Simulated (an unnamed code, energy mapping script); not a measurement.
# Spin model of LuNiO2 in the infinite layer structure from collinear orders

Wanted: the magnetic order of LuNiO2 in the infinite layer structure, its couplings and an estimate of its ordering temperature, by PBEsol+U (5.7 eV).

Program: the unnamed code. Level of theory: PBEsol with U = 5.7 eV on Ni d, ortho-atomic projectors; plane waves, U on orthogonalised atomic orbitals unless named otherwise, collinear spin, no spin–orbit coupling. Results are calculated unless marked as measured.

## 1. The starting structure

Symmetry: P4/mmm, No. 123, tetragonal system. The conventional cell has a = 3.841 Å, b = 3.841 Å, c = 2.991 Å, α = 90.00°, β = 90.00°, γ = 90.00°. Lu has 8 O at 2.43 Å nearest. Ni has 4 O at 1.92 Å nearest. Nearest to O lie 2 Ni at 1.92 Å and 4 Lu at 2.43 Å. infinite layer prototype, lattice guessed from radii. Farther neighbours and most contacts between anions are not listed.

Structure file:

```cif
data_structure
_symmetry_space_group_name_H-M 'P4/mmm'
_symmetry_Int_Tables_number 123
_cell_length_a 3.8410
_cell_length_b 3.8410
_cell_length_c 2.9913
_cell_angle_alpha 90.000
_cell_angle_beta 90.000
_cell_angle_gamma 90.000
_cell_volume 44.13
loop_
_atom_site_label
_atom_site_type_symbol
_atom_site_symmetry_multiplicity
_atom_site_Wyckoff_symbol
_atom_site_fract_x
_atom_site_fract_y
_atom_site_fract_z
_atom_site_occupancy
Lu1 Lu 1 d 0.50000 0.50000 0.50000 1
Ni1 Ni 1 a 0.00000 0.00000 0.00000 1
O1 O 2 f 0.50000 0.00000 0.00000 1
```

This cell was built for the study (infinite layer prototype, lattice guessed from radii), not taken from an experiment; the compound need not form in this structure.

The cell was relaxed beforehand in the unnamed code under PBEsol with U = 5.4 eV on Ni d, ortho-atomic projectors, from parallel moments.

The U corrects the self-interaction that lets semilocal functionals spread d and f electrons too far. Its value here is typed, not computed.

## 2. Which atoms carry moments

One run in the crystal's own cell, under PBE with U = 6.3 eV on Ni d, ortho-atomic projectors, shows which elements keep a moment. Transition or f elements with 0.3 μB or more enter the spin model; moments induced on other atoms do not.

The input, input.yaml:

```yaml
crystal:
  lattice:
    - [3.841038477, 0.0, 0.0]
    - [0.0, 3.841038477, 0.0]
    - [0.0, 0.0, 2.991306887]
  atoms:
    - { symbol: Lu, position: [0.5, 0.5, 0.5] }
    - { symbol: Ni, position: [0.0, 0.0, 0.0], spin: 2.0 }
    - { symbol: O, position: [0.5, 0.0, 0.0] }
    - { symbol: O, position: [0.0, 0.5, 0.0] }
magnetization:
  spin_polarized: true
kpoints:
  mp_grid: { grid: [7, 7, 9] }
hamiltonian:
  xc: pbe
  hubbard:
    sites: [{ species: Ni, l: d, u_eff: 6.3 }]
    projectors: ortho-atomic
scf:
  occupations: { method: fermi_dirac, width: 0.05 }
output:
  eigenvalues: true
```

Run with:

```
dft run input.yaml --threads 4 --pin off --max-ram 8192MiB --backend cpu --events-out ev --progress --plain --runs-dir out
```

Numbers of over 12 decimals in the logs are rounded to 6 here.

Log:

```text
Engine: dft, aarch64-unknown-linux-gnu
Pseudopotentials: kind: paw
Pseudopotential: Lu, paw, valence charge 25, recommended cutoff 420 eV (normal), Lu.paw
Pseudopotential: Ni, paw, valence charge 18, recommended cutoff 420 eV (normal), Ni.paw
Pseudopotential: O, paw, valence charge 6, recommended cutoff 420 eV (normal), O.paw
Functional definition: PBE
  parameter kappa = 0.804
  parameter beta = 0.066725
  exchange = pbe_x(kappa = kappa, mu = beta*pi^2/3)
  correlation = pbe_c(beta = beta)
Crystal: 4 atoms, lattice volume = 44.132 Å³
Basis set: ecut = 420 eV, 865 PW (Γ)
Bands: 35, of which v1, the nominal top of the filled ones, is band 28 counted from 1 (27 counted from 0)
Symmetry: 16 space group operations
Space group: P4/mmm (ITA 123), of the structure as read, at distance tolerance 3.5e-5 Å
Magnetic group: BNS 123.339 (UNI 999), of the structure as read, at distance tolerance 3.5e-5 Å
k-points: 50 of 441
Non-local potential: Lu, projectors of the file, l = 0: 3, l = 1: 2, l = 2: 2, l = 3: 3
Non-local potential: Ni, projectors of the file, l = 0: 3, l = 1: 2, l = 2: 3, l = 3: 1
Non-local potential: O, projectors of the file, l = 0: 2, l = 1: 2, l = 2: 1
PAW form: soft (Blöchl's): semilocal exchange-correlation on the pseudo side does not see the compensation charge
PAW one-centre angular grid: Lu, 590 points (default); XC on 64 Gauss nodes
PAW one-centre angular grid: Ni, 590 points (default); XC on 64 Gauss nodes
PAW one-centre angular grid: O, 110 points (default); XC on 64 Gauss nodes
Initial density: superposition of atomic densities (chi_scale 0.1, normalization cell, long waves kept (reshape's long-wave potential 0.00 eV rms))
Starting moments: Σ|m| = 2 μB on 1 of 4 sites
Initial wavefunctions: pseudopotential atomic-orbital guess
Functional: x = pbe(κ = 0.804, μ = 0.219515), c = pbe(β = 0.066725)
SCF iter   1: F=—  HF=-21708.637242 eV  |F-HF|=—  |Δ(HF+E_count)|=         —  Δρ=1.99e-1 (↑6.48e-2 ↓1.99e-1)  dr2=1.67e1  dr2_m=3.93e0  M=0.499 μB ∫|m|=0.646 μB  β_m=0.30  ethr=3.10e-3  ⟨swp⟩=5.8  Hψ=16348  notcnv=0
preconditioner: auto → Kerker (q_TF=auto, 2.830 Å⁻¹)  [metal: Δε(μ)=0.024 eV  Ē_g=15.020 eV  σ=0.050 eV  W_gap=0.12  n_scr=18 (ndim 8)  ℏωp=37.5 eV  f_vac=0.000  D(μ)=0.93/eV (n_scr^D=4)]
spin=Collinear: Kerker preconditioning applied to the charge; magnetization (m = ρ↑ − ρ↓) channel mixes plain (no charge-response kernel on spin).
SCF iter   2: F=—  HF=-21707.190281 eV  |F-HF|=—  |Δ(HF+E_count)|=    1.45e0  Δρ=6.75e-2 (↑4.98e-2 ↓6.75e-2)  dr2=1.65e0  dr2_m=8.54e-1  M=0.819 μB ∫|m|=1.044 μB  β_m=0.30  ethr=3.10e-3  ⟨swp⟩=3.8  Hψ=9482  notcnv=0  defer=129
[...]
SCF iter  10: F=—  HF=-21708.051415 eV  |F-HF|=—  |Δ(HF+E_count)|=   1.33e-2  Δρ=2.41e-3 (↑2.41e-3 ↓1.62e-3)  dr2=3.13e-4  dr2_m=1.50e-3  M=0.910 μB ∫|m|=1.022 μB  β_m=0.30  ethr=1.26e-6  ⟨swp⟩=3.2  Hψ=8039  notcnv=0  defer=138
[...]
spin-set hold released at iteration 15 (site moments' squared step at or under half its running peak, from the soft ceiling on): the magnetisation degrees of freedom join the quasi-Newton model from the next iteration; the mixer history was flushed
[...]
SCF 1 converged in 28 iterations: F = -21708.068115 eV  dr2 = 6.53e-8
[...]
Symmetry: 1 space group operations
k-points: 221 of 441 (time reversal used)
[...]
spin=Collinear: Kerker preconditioning applied to the charge; magnetization (m = ρ↑ − ρ↓) channel mixes plain (no charge-response kernel on spin).
[...]
SCF 2 converged in 15 iterations: F = -21708.068115 eV  dr2 = 2.30e-8
an SCF from ferromagnetic starting moments (0.00, 2.00, 0.00, 0.00 Bohr magnetons, atom by atom) closed no lower than the state that the run had reached (-0.00 meV in free energy), which stands; the SCF set out from the atoms and, under a Hubbard term, can stand on another filling of the shells than the run's state, so that by this SCF it is not known whether that order lies lower
SCF converged after 28 iterations
Magnetization: 0.9049 μB (27.9524 up, 27.0476 down)
Absolute magnetization: 0.9827 μB (∫|ρ↑−ρ↓|, with the PAW one-centre terms)
Spin contamination: 0.0239 ħ² per cell (⟨S²⟩ above its minimum at these occupations)
Per-site moments (μB) at R_I (Å): [(-0.00105304, 1.004111), (0.854522, 0.792214), (0.013751, 0.792214), (0.013751, 0.792214)]
Free energy (F): -21708.068115 eV
Harris-Foulkes:  -21708.068115 eV  (|F-HF|=2.80e-8)
Internal energy: -21708.063180 eV  (E = F + TS)
E sigma→0 (E₀):  -21708.065647 eV
Entropy (-TS):   -0.004936 eV (-1.234 meV/atom)
Fermi energy:    17.320581 eV
--- Per-component energies (eV) ---
  E_band       = -160.079148
  E_kinetic    = 1055.354750
  E_local      = -10225.366857  (includes V_loc(G=0)·N_el)
  E_nonlocal   = 1323.258363
  E_hartree    = 4263.626061
  E_xc         = -451.345839
  E_vxc        = -557.170916  (∫ρ·V_xc dr)
  E_hubbard    = 1.453490  (on-site DFT+U / exact-exchange correction)
  E_vhub       = -24.760310  (the Hubbard potential's part of the band-sum identity)
  E_paw        = -9329.116428  (= ΣΔE_a)
  E_vpaw       = -258.644817  (= ΣTr[D̂ρ^β])
  E_aug_tail   = 0.005394  (compensation charges beyond the density's cutoff)
  E_ewald      = -8345.932114
  E_smearing   = -0.004936  (= −TS)
  E_closure    = -0.000000  (closes the sum)
  Σ components = -21708.068115   (vs F -21708.068115, Δ=0.00e0)
--- Band table (eV; the first three rows and the last of 100) ---
  k-point 0 ↑: bands = [... 24 lower, 13.5732, 13.8045, 13.8045, 14.1717, 16.4335, 18.3729, 20.7184, 20.9000, ... 3 higher]
  k-point 1 ↑: bands = [... 24 lower, 13.6563, 13.7572, 13.7572, 13.7879, 16.9842, 18.7645, 20.9432, 21.2158, ... 3 higher]
  k-point 2 ↑: bands = [... 24 lower, 13.4353, 13.6373, 13.6373, 14.0346, 18.4255, 19.7757, 21.0593, 22.2981, ... 3 higher]
  k-point 49 ↓: bands = [... 24 lower, 15.2446, 15.3755, 15.9855, 17.1831, 20.6151, 20.7374, 22.1480, 22.2777, ... 3 higher]
Occupation matrices written to <dir>
```

Run time: 41 s. Hardware: 4 threads of Arm Neoverse V2, shared host; peak memory 0.99 GiB.

Spin moment in the sphere by atom:

```
atom  spin moment in the sphere (μB)
 Lu1                          -0.001
 Ni2                           0.855
  O3                           0.014
  O4                           0.014
```

The run ends ferromagnetic; Ni carries the moments.

## 3. One set of occupation matrices for all orders

A corrected shell can settle in several orbital fillings. One parallel run, with an occupation width a fifth wider than the orders use, therefore is to supply the occupation matrices. All orders start from them.

input.yaml, the sections that differ from step 2:

```yaml
kpoints:
  mp_grid: { grid: [9, 9, 12] }
hamiltonian:
  xc: pbesol
  hubbard:
    sites: [{ species: Ni, l: d, u_eff: 5.7 }]
    projectors: ortho-atomic
scf:
  occupations: { method: fermi_dirac, width: 0.06 }
# crystal, magnetization, output: as in step 2
```

Log:

```text
[...]
Crystal: 4 atoms, lattice volume = 44.132 Å³
Basis set: ecut = 420 eV, 865 PW (Γ)
Bands: 35, of which v1, the nominal top of the filled ones, is band 28 counted from 1 (27 counted from 0)
Symmetry: 16 space group operations
[...]
k-points: 105 of 972
[...]
Starting moments: Σ|m| = 2 μB on 1 of 4 sites
[...]
SCF iter   1: F=—  HF=-21540.526167 eV  |F-HF|=—  |Δ(HF+E_count)|=         —  Δρ=1.93e-1 (↑7.03e-2 ↓1.93e-1)  dr2=1.67e1  dr2_m=3.70e0  M=0.567 μB ∫|m|=0.712 μB  β_m=0.30  ethr=3.10e-3  ⟨swp⟩=5.7  Hψ=34110  notcnv=0  defer=2
[...]
SCF iter   7: F=—  HF=-21539.465022 eV  |F-HF|=—  |Δ(HF+E_count)|=   7.54e-2  Δρ=2.83e-3 (↑2.83e-3 ↓2.63e-3)  dr2=4.23e-3  dr2_m=1.25e-3  M=0.874 μB ∫|m|=1.007 μB  β_m=0.30  ethr=2.06e-5  ⟨swp⟩=2.3  Hψ=14377  notcnv=0  defer=295
[...]
spin-set hold released at iteration 7 (site moments contracting): the magnetisation degrees of freedom join the quasi-Newton model from the next iteration; the mixer history was flushed
SCF iter   8: F=—  HF=-21539.500967 eV  |F-HF|=—  |Δ(HF+E_count)|=   3.59e-2  Δρ=2.68e-3 (↑1.87e-3 ↓2.68e-3)  dr2=1.45e-3  dr2_m=1.53e-3  M=0.873 μB ∫|m|=0.995 μB  β_m=0.65  ethr=7.69e-6  ⟨swp⟩=2.1  Hψ=14068  notcnv=0  defer=296
[...]
SCF iter  20: F=-21539.545933 eV  HF=-21539.545933 eV  |F-HF|=8.43e-8  |Δ(HF+E_count)|=   8.23e-8  Δρ=7.76e-6 (↑7.76e-6 ↓7.06e-6)  dr2=5.88e-8  dr2_m=2.56e-10  M=0.867 μB ∫|m|=0.945 μB  ethr=1.82e-10  ⟨swp⟩=9.0  Hψ=37085  notcnv=0
SCF 1 converged in 20 iterations: F = -21539.545933 eV  dr2 = 5.88e-8
[...]
Symmetry: 1 space group operations
k-points: 487 of 972 (time reversal used)
[...]
SCF 2 converged in 15 iterations: F = -21539.545933 eV  dr2 = 2.56e-8
[...]
SCF converged after 20 iterations
Magnetization: 0.8666 μB (27.9333 up, 27.0667 down)
Absolute magnetization: 0.9430 μB (∫|ρ↑−ρ↓|, with the PAW one-centre terms)
[...]
Per-site moments (μB) at R_I (Å): [(-0.00286393, 1.004111), (0.824330, 0.792214), (0.012043, 0.792214), (0.012043, 0.792214)]
Free energy (F): -21539.545933 eV
[...]
Internal energy: -21539.541040 eV  (E = F + TS)
E sigma→0 (E₀):  -21539.543487 eV
Entropy (-TS):   -0.004894 eV (-1.223 meV/atom)
Fermi energy:    17.299806 eV
[...]
--- Band table (eV; the first three rows and the last of 210) ---
  k-point 0 ↑: bands = [... 24 lower, 13.5315, 13.6170, 13.6170, 14.0017, 16.2506, 18.1311, 20.5225, 20.7193, ... 3 higher]
  k-point 1 ↑: bands = [... 24 lower, 13.4472, 13.6133, 13.6133, 13.7790, 16.5638, 18.3571, 20.7442, 20.8175, ... 3 higher]
  k-point 2 ↑: bands = [... 24 lower, 13.4858, 13.5547, 13.5547, 13.7369, 17.4401, 18.9558, 20.8151, 21.5428, ... 3 higher]
  k-point 104 ↓: bands = [... 24 lower, 15.2467, 15.3156, 16.2009, 16.3478, 20.3264, 20.4052, 21.8642, 22.0060, ... 3 higher]
Occupation matrices written to <dir>
```

It took 84 s on 4 threads; peak memory 1.7 GiB; 5.5 min of CPU time.

Read from the output:

- final state: ferromagnetic
- electrons in the corrected shells: 8.773 e
- largest moment: 0.824 μB

## 4. Parallel start in cell A (8 atoms)

Each cell gets its own parallel run on the same mesh, so that most of the mesh error cancels in the differences.

The input, input.yaml:

```yaml
crystal:
  lattice:
    - [3.841038477, 0.0, 0.0]
    - [0.0, 3.841038477, 2.991306887]
    - [0.0, -3.841038477, 2.991306887]
  atoms:
    - { symbol: Lu, position: [0.5, 0.5, 0.0] }
    - { symbol: Lu, position: [0.5, 0.0, 0.5] }
    - { symbol: Ni, position: [0.0, 0.0, 0.0], spin: 2.0 }
    - { symbol: Ni, position: [0.0, 0.5, 0.5], spin: 2.0 }
    - { symbol: O, position: [0.5, 0.0, 0.0] }
    - { symbol: O, position: [0.5, 0.5, 0.5] }
    - { symbol: O, position: [0.0, 0.25, 0.75] }
    - { symbol: O, position: [0.0, 0.75, 0.25] }
magnetization:
  spin_polarized: true
kpoints:
  mp_grid: { grid: [9, 8, 8] }
hamiltonian:
  xc: pbesol
  hubbard:
    sites:
      - { species: Ni, l: d, u_eff: 5.7 }
      - { site: 2, l: d, u_eff: 5.7, starting_ns: [{ spin: up, occupation_matrix: ni2_major }, { spin: down, occupation_matrix: ni2_minor }] }
      - { site: 3, l: d, u_eff: 5.7, starting_ns: [{ spin: up, occupation_matrix: ni2_major }, { spin: down, occupation_matrix: ni2_minor }] }
    projectors: ortho-atomic
    occupation_matrices:
      ni2_major:
        matrix:
          - [0.921, 0.0, 0.0, 0.0, 0.0]
          - [0.0, 0.979, 0.0, 0.0, 0.0]
          - [0.0, 0.0, 0.979, 0.0, 0.0]
          - [0.0, 0.0, 0.0, 0.935, 0.0]
          - [0.0, 0.0, 0.0, 0.0, 0.985]
      ni2_minor:
        matrix:
          - [0.887, 0.0, 0.0, 0.0, 0.0]
          - [0.0, 0.973, 0.0, 0.0, 0.0]
          - [0.0, 0.0, 0.973, 0.0, 0.0]
          - [0.0, 0.0, 0.0, 0.16, 0.0]
          - [0.0, 0.0, 0.0, 0.0, 0.981]
scf:
  occupations: { method: fermi_dirac, width: 0.05 }
output:
  eigenvalues: true
  write_density: true
  write_potential: true
  elf: true
  volumetric_format: npy
```

Log:

```text
[...]
Crystal: 8 atoms, lattice volume = 88.265 Å³
Basis set: ecut = 420 eV, 1729 PW (Γ)
Bands: 69, of which v1, the nominal top of the filled ones, is band 55 counted from 1 (54 counted from 0)
Symmetry: 16 space group operations
[...]
k-points: 105 of 576
[...]
Starting moments: Σ|m| = 4 μB on 2 of 8 sites
[...]
SCF iter   1: F=—  HF=-43084.020424 eV  |F-HF|=—  |Δ(HF+E_count)|=         —  Δρ=1.66e-1 (↑6.60e-2 ↓1.66e-1)  dr2=2.56e1  dr2_m=5.08e0  M=1.678 μB ∫|m|=1.723 μB  β_m=0.30  ethr=3.10e-3  ⟨swp⟩=5.5  Hψ=63065  notcnv=0  defer=22
[...]
SCF iter  16: F=-43079.089255 eV  HF=-43079.089255 eV  |F-HF|=5.08e-9  |Δ(HF+E_count)|=   6.93e-9  Δρ=2.86e-6 (↑1.45e-6 ↓2.86e-6)  dr2=1.01e-8  dr2_m=5.94e-10  M=1.739 μB ∫|m|=1.890 μB  ethr=5.31e-11  ⟨swp⟩=2.3  Hψ=51219  notcnv=0
SCF 1 converged in 16 iterations: F = -43079.089255 eV  dr2 = 1.01e-8
[...]
SCF converged after 16 iterations
an eigenvalue changed by more than its tolerance at an iteration that met the thresholds in force, so the SCF went on 1 time: the last check found none over its tolerance
Magnetization: 1.7385 μB (55.8693 up, 54.1307 down)
Absolute magnetization: 1.8861 μB (∫|ρ↑−ρ↓|, with the PAW one-centre terms)
[...]
Per-site moments (μB) at R_I (Å): [(-0.00300127, 1.004111), (-0.00300127, 1.004111), (0.825528, 0.792214), (0.825528, 0.792214), (0.012441, 0.792214), (0.012441, 0.792214), (0.012622, 0.792214), (0.012622, 0.792214)]
Free energy (F): -43079.089255 eV
[...]
Internal energy: -43079.081201 eV  (E = F + TS)
E sigma→0 (E₀):  -43079.085228 eV
Entropy (-TS):   -0.008053 eV (-1.007 meV/atom)
Fermi energy:    17.283923 eV
[...]
--- Specified on-site occupations, and those of the state reported ---
  electrons in the specified blocks: 17.5460 specified, 17.5467 found
  site 2 (l=d) ↑: largest change of an orbital's occupation 0.0006; electrons 4.7990 specified, 4.7994 found; spectral distance 0.0007
[...]
site 3 (l=d) ↓: largest change of an orbital's occupation 0.0004; electrons 3.9740 specified, 3.9739 found; spectral distance 0.0006
[...]
--- Band table (eV; the first three rows and the last of 210) ---
  k-point 0 ↑: bands = [... 51 lower, 14.0027, 14.2255, 14.3264, 14.5330, 15.9946, 16.2579, 18.1311, 20.1343, ... 10 higher]
  k-point 1 ↑: bands = [... 51 lower, 14.0000, 14.2116, 14.2990, 14.4936, 15.8646, 16.5014, 18.3701, 20.3099, ... 10 higher]
  k-point 2 ↑: bands = [... 51 lower, 14.1703, 14.2053, 14.2088, 14.4007, 15.5648, 17.1606, 18.9710, 20.5513, ... 10 higher]
  k-point 104 ↓: bands = [... 51 lower, 15.5053, 15.5427, 15.9056, 19.1851, 20.1220, 20.3562, 20.6762, 21.2266, ... 10 higher]
Occupation matrices written to <dir>
```

Elapsed: 44 s, on 4 threads; peak memory 1.3 GiB.

Spin moment in the sphere by atom:

```
atom  spin moment in the sphere (μB)
 Lu1                          -0.003
 Lu2                          -0.003
 Ni3                           0.826
 Ni4                           0.826
  O5                           0.012
  O6                           0.012
  O7                           0.013
  O8                           0.013
```

The run ends ferromagnetic.

Spin density in the ac plane at fractional y = 0.000, with atoms of Lu and Ni and O within 0.2 Å of it.

Ten even steps from '0' (0.0 e/Å³) to '9' (3.0 e/Å³), each cell a mean:
```
53100000000013
10000000000000
00000000000000
00000000000000
00000000000000
00000000000000
00000000000000
00000000000000
00000000000000
00000000000000
00000000000000
00000000000000
00000000000000
00000000000000
00000000000000
42000000000012
97200000000038
```
Columns run along a (3.8 Å), rows up along c (4.9 Å). Atoms in or near the plane, at fractional coordinates: Lu at (0.50, 0.50), Ni at (0.00, 0.00), O at (0.50, 0.00).

ELF in the ac plane at fractional y = 0.000, with atoms of Lu and Ni and O within 0.2 Å of it. It is the smooth field of the valence electrons, not physical close to the nuclei.

Ten even steps from '_' (0.05) to '@' (0.86), each cell a mean:
```
**++::..++@@##**%%%%--..--++
----::..==%%@@@@@@##::..::--
........::++######==........
......____..::::::..____....
......______..::..______....
::..____..==**##**--____..::
..______==%%@@@@@@##--____..
______..##@@@@@@@@@@++..____
______::##@@@@@@@@@@++..____
..____..++@@@@@@@@%%==______
::..____::**%%%%%%++..____..
::....____..----::..____....
......______....________....
......__..==****++--..__....
::::....--##@@@@%%**::..::::
++==::..++@@%%##%%%%--..--++
##++::..**%%**--**%%==..--**
```
Columns run along a (3.8 Å), rows up along c (4.9 Å). Atoms in or near the plane, at fractional coordinates: Lu at (0.50, 0.50), Ni at (0.00, 0.00), O at (0.50, 0.00).

(Continued in part 2 of 3.)

[Logs and program files are shortened in this print: banners, set-up blocks, solver, clock and traceback lines can be left out without a mark of their own.]

[Logs are printed without paths, hosts, clocks, repeated set-up lines and the standing remarks that a program may print on its own settings, such as how far it seeks lower states.]

[Hosts, paths, dates, database ids (printed as entryN), source tags and the programs' standing remarks are cut or masked in the printed files.]

[Where a cell is said to come from a database of computed structures, the database is the Materials Project.]
